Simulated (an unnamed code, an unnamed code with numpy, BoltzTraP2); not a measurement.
# Ag3TeBr (invented, antiperovskite type): band edges, effective masses and transport, part 2 of 2

Wanted: the gap, valleys, effective masses and constant-relaxation-time transport of Ag3TeBr (invented, antiperovskite type).

unnamed code; DFT PBE, scalar-relativistic, plane waves, PAW.

So far, hole density-of-states mass at 300 K (m_e): step 10 (transport from the interpolated bands) 3.74. Also gap on the ground-state mesh (eV): step 3 (relaxing the structure, smearing width 0.1 eV) 1.31; step 9 (effective masses) 1.31.

## 11. The same bands in BoltzTraP2

BoltzTraP2 reads the same dense bands, as an independent check.

This step: DFT PBE, scalar-relativistic, plane waves, PAW; rigid bands, constant relaxation time (BoltzTraP2 26.3.1).

The run is started by

```sh
$ btp2 -vv -n 4 interpolate -m 5 -e -0.1 -E 0.1 boltztrap.boltztrap
$ btp2 -vv -n 4 integrate interpolation.bt2 200:900:200
```

The job ended after 4.1 s (4 threads of Arm Neoverse V2, shared host; peak memory 0.97 GiB).

Resolved: 1.6 or more steps of the interpolation mesh to the thermal or Fermi wavevector, and some 400 points in the thermal shell; interpolated between the rows of .condtens and .halltens to the stated doping; x, y and z agree. Transport, by row, the first 40 of 48 rows:

| T (K) | doping (cm^-3, + holes) | mu - E_VBM (eV) | S x (uV/K) | sigma/tau x (1/(Ω m s)) | kappa_e/tau x (W/(m K s)) | R_H xyz, B along z (cm³/C) | resolved by the mesh |
| --- | --- | --- | --- | --- | --- | --- | --- |
| 200 | -1.00e21 | 1.883 | -4 | 6.02e19 | 3.23e14 | -0.00462 | no |
| 200 | -3.00e20 | 1.723 | -48.1 | 2.23e19 | 1.16e14 | -0.0187 | no |
| 200 | -1.00e20 | 1.614 | -49.3 | 8.34e18 | 5.37e13 | -0.0672 | no |
| 200 | -3.00e19 | 1.464 | -33 | 3.79e18 | 1.29e13 | -0.183 | no |
| 200 | -1.00e19 | 1.384 | -75.8 | 1.03e18 | 5.82e12 | -0.73 | no |
| 200 | -1.00e18 | 1.312 | -246.9 | 1.40e17 | 3.72e11 | -5.75 | no |
| 200 | 1.00e18 | 0.0775 | 602.7 | 2.45e16 | 9.78e10 | 6.64 | yes |
| 200 | 1.00e19 | 0.0372 | 405.6 | 2.44e17 | 9.83e11 | 0.663 | yes |
| 200 | 3.00e19 | 0.0171 | 313.7 | 7.26e17 | 2.96e12 | 0.22 | yes |
| 200 | 1.00e20 | -0.0078 | 218.6 | 2.36e18 | 9.99e12 | 0.0652 | yes |
| 200 | 3.00e20 | -0.0373 | 146 | 6.68e18 | 3.07e13 | 0.021 | no |
| 200 | 1.00e21 | -0.0861 | 91.5 | 2.07e19 | 1.02e14 | 0.0053 | yes |
| 400 | -1.00e21 | 1.877 | -40.6 | 6.31e19 | 6.92e14 | -0.00413 | yes |
| 400 | -3.00e20 | 1.714 | -79.8 | 2.32e19 | 2.42e14 | -0.0173 | no |
| 400 | -1.00e20 | 1.595 | -74 | 9.09e18 | 1.09e14 | -0.0601 | no |
| 400 | -3.00e19 | 1.457 | -92.5 | 3.29e18 | 3.00e13 | -0.205 | no |
| 400 | -1.00e19 | 1.372 | -156.1 | 1.12e18 | 1.00e13 | -0.651 | no |
| 400 | -1.00e18 | 1.267 | -329.1 | 1.21e17 | 9.32e11 | -6.29 | no |
| 400 | 1.00e18 | 0.198 | 726.9 | 2.12e16 | 1.82e11 | 5.57 | yes |
| 400 | 1.00e19 | 0.1183 | 529.1 | 2.12e17 | 1.83e12 | 0.555 | yes |
| 400 | 3.00e19 | 0.0799 | 435.4 | 6.35e17 | 5.48e12 | 0.184 | yes |
| 400 | 1.00e20 | 0.0362 | 335.2 | 2.10e18 | 1.81e13 | 0.0543 | yes |
| 400 | 3.00e20 | -0.0074 | 249.7 | 6.15e18 | 5.33e13 | 0.0172 | yes |
| 400 | 1.00e21 | -0.0656 | 169.6 | 1.94e19 | 1.65e14 | 0.00427 | yes |
| 600 | -1.00e21 | 1.863 | -76.8 | 6.36e19 | 1.03e15 | -0.00391 | yes |
| 600 | -3.00e20 | 1.697 | -109.9 | 2.31e19 | 3.65e14 | -0.0167 | no |
| 600 | -1.00e20 | 1.57 | -118.6 | 8.93e18 | 1.66e14 | -0.0586 | no |
| 600 | -3.00e19 | 1.438 | -147.4 | 3.11e18 | 4.99e13 | -0.206 | no |
| 600 | -1.00e19 | 1.346 | -214.2 | 1.09e18 | 1.59e13 | -0.635 | no |
| 600 | -1.00e18 | 1.208 | -396.3 | 1.13e17 | 1.54e12 | -6.34 | no |
| 600 | 1.00e18 | 0.338 | 794.6 | 1.92e16 | 2.06e11 | 4.19 | yes |
| 600 | 1.00e19 | 0.2187 | 596.5 | 1.92e17 | 2.06e12 | 0.418 | yes |
| 600 | 3.00e19 | 0.1616 | 502.2 | 5.75e17 | 6.17e12 | 0.138 | yes |
| 600 | 1.00e20 | 0.0979 | 399.8 | 1.91e18 | 2.04e13 | 0.0408 | yes |
| 600 | 3.00e20 | 0.0374 | 308.9 | 5.66e18 | 6.00e13 | 0.0129 | yes |
| 600 | 1.00e21 | -0.0368 | 215.2 | 1.82e19 | 1.87e14 | 0.00318 | yes |
| 800 | -1.00e21 | 1.845 | -106.1 | 6.30e19 | 1.32e15 | -0.00378 | yes |
| 800 | -3.00e20 | 1.673 | -141 | 2.24e19 | 4.98e14 | -0.0164 | yes |
| 800 | -1.00e20 | 1.539 | -163.6 | 8.58e18 | 2.20e14 | -0.0574 | no |
| 800 | -3.00e19 | 1.406 | -206.2 | 2.91e18 | 7.18e13 | -0.204 | no |

Where its mesh resolves the carriers it lies within 4 µV/K of the own sums, in the mean over directions.

## 12. Transport again, with the gap or the interpolation changed

Another number of star functions tests whether the interpolation has settled.

This step: DFT PBE, scalar-relativistic, plane waves, PAW (unnamed code with numpy post-processing).

Numbers from this step:

```yaml
hole_density_of_states_mass_at_300_k: 3.75 m_e, all valleys
electron_density_of_states_mass_at_300_k: 0.22 m_e, all valleys; rough where light
```

Mean of the diagonal. Seebeck coefficient against n-type doping:

| n-type doping (cm^-3) | 300 K (μV/K) | 600 K (μV/K) | 900 K (μV/K) |
| --- | --- | --- | --- |
| 1.0e17 | -494 | -594 | -652 |
| 1.0e18 | -299 | -397 | -493 |
| 3.0e18 | -210 | -305 | -401 |
| 1.0e19 | - | -212 | -306 |
| 3.0e19 | - | -144 | -233 |
| 1.0e20 | -54.9 | -119 | -185 |
| 3.0e20 | -60.2 | -109 | -157 |
| 1.0e21 | -34.1 | -79.7 | -119 |

Mean of the diagonal. Table of Seebeck coefficient by p-type doping:

| p-type doping (cm^-3) | 300 K (μV/K) | 600 K (μV/K) | 900 K (μV/K) |
| --- | --- | --- | --- |
| 1.0e17 | 873 | 993 | 342 |
| 1.0e18 | 675 | 795 | 829 |
| 3.0e18 | 580 | 700 | 746 |
| 1.0e19 | 477 | 596 | 644 |
| 3.0e19 | 384 | 502 | 549 |
| 1.0e20 | 285 | 400 | 446 |
| 3.0e20 | 204 | 309 | 352 |
| 1.0e21 | 135 | 215 | 251 |

Settings: bands on 10×10×10 points, 185 star functions (2 a point), sums on 50×50×50; no shift of the gap.

For p-type 1e18 cm⁻³ at 900 K the Seebeck coefficient goes from 830 to 829 µV/K.

## 13. Results

```yaml
gap: 1.312 eV, indirect
valence_band_maximum: M
conduction_band_minimum: Γ
electron_masses_m: 0.214, 0.214, 0.214
hole_valleys: 3
hole_masses_along_100_from_the_top_branch_down_m: 1.03, 1.03
hole_masses_along_111_from_the_top_branch_down_m: 1.5, 0.557
seebeck_coefficient_at_300_k_n_type_1e19_cm_minus3_x_y_z: -124, -124, -124 µV/K
seebeck_coefficient_at_300_k_p_type_1e19_cm_minus3_x_y_z: 478, 478, 478 µV/K
```

In words: Ag3TeBr (invented, antiperovskite type) has an indirect gap of 1.31 eV at this level, from M to Γ, with conductivity masses of 0.21 mₑ (from the curvature) for electrons and 1.2 mₑ (thermal average) for holes. The conduction valley is nearly isotropic. The valence top is 2-fold degenerate, so holes have several branches whose masses depend on direction. At 1e20 cm⁻³ and 300 K the power factor over τ is larger for holes, by a factor of 6.8; equal relaxation times are assumed, which favours heavy bands. BoltzTraP2 and the finer own interpolation differ by 0 µV/K in the median over 7 shared points, 3 at most. Between 1e17 and 1e18 cm⁻³ the Seebeck coefficient of holes falls by 198 µV/K, the (k/e) ln 10 = 198 µV/K a decade of a non-degenerate gas. At 300 K and 1e18 cm⁻³ the holes give a Lorenz number of 2.14e-8 V²/K², against 1.86e-8 for one parabolic band: non-parabolic or further bands raise it, and so does an edge that the interpolation resolves poorly, so the value is rough. Semilocal functionals usually give gaps that are too small, and light masses that are too light along with them. Spin–orbit coupling is left out, which can shift and split bands of the heavier elements. The structure was built on a prototype and is not known to exist; its stability against other structures was not tested. A zone-centre mode is imaginary: this structure is unstable and would distort. An elastic constant combination is negative: this structure is mechanically unstable.

[Launcher and loader lines and one remark on files are left out of these logs.]

[Logs are printed without paths, hosts, clocks, repeated set-up lines and the standing remarks that a program may print on its own settings, such as how far it seeks lower states.]

[Hosts, paths, dates, database ids (printed as entryN), source tags and the programs' standing remarks are cut or masked in the printed files.]
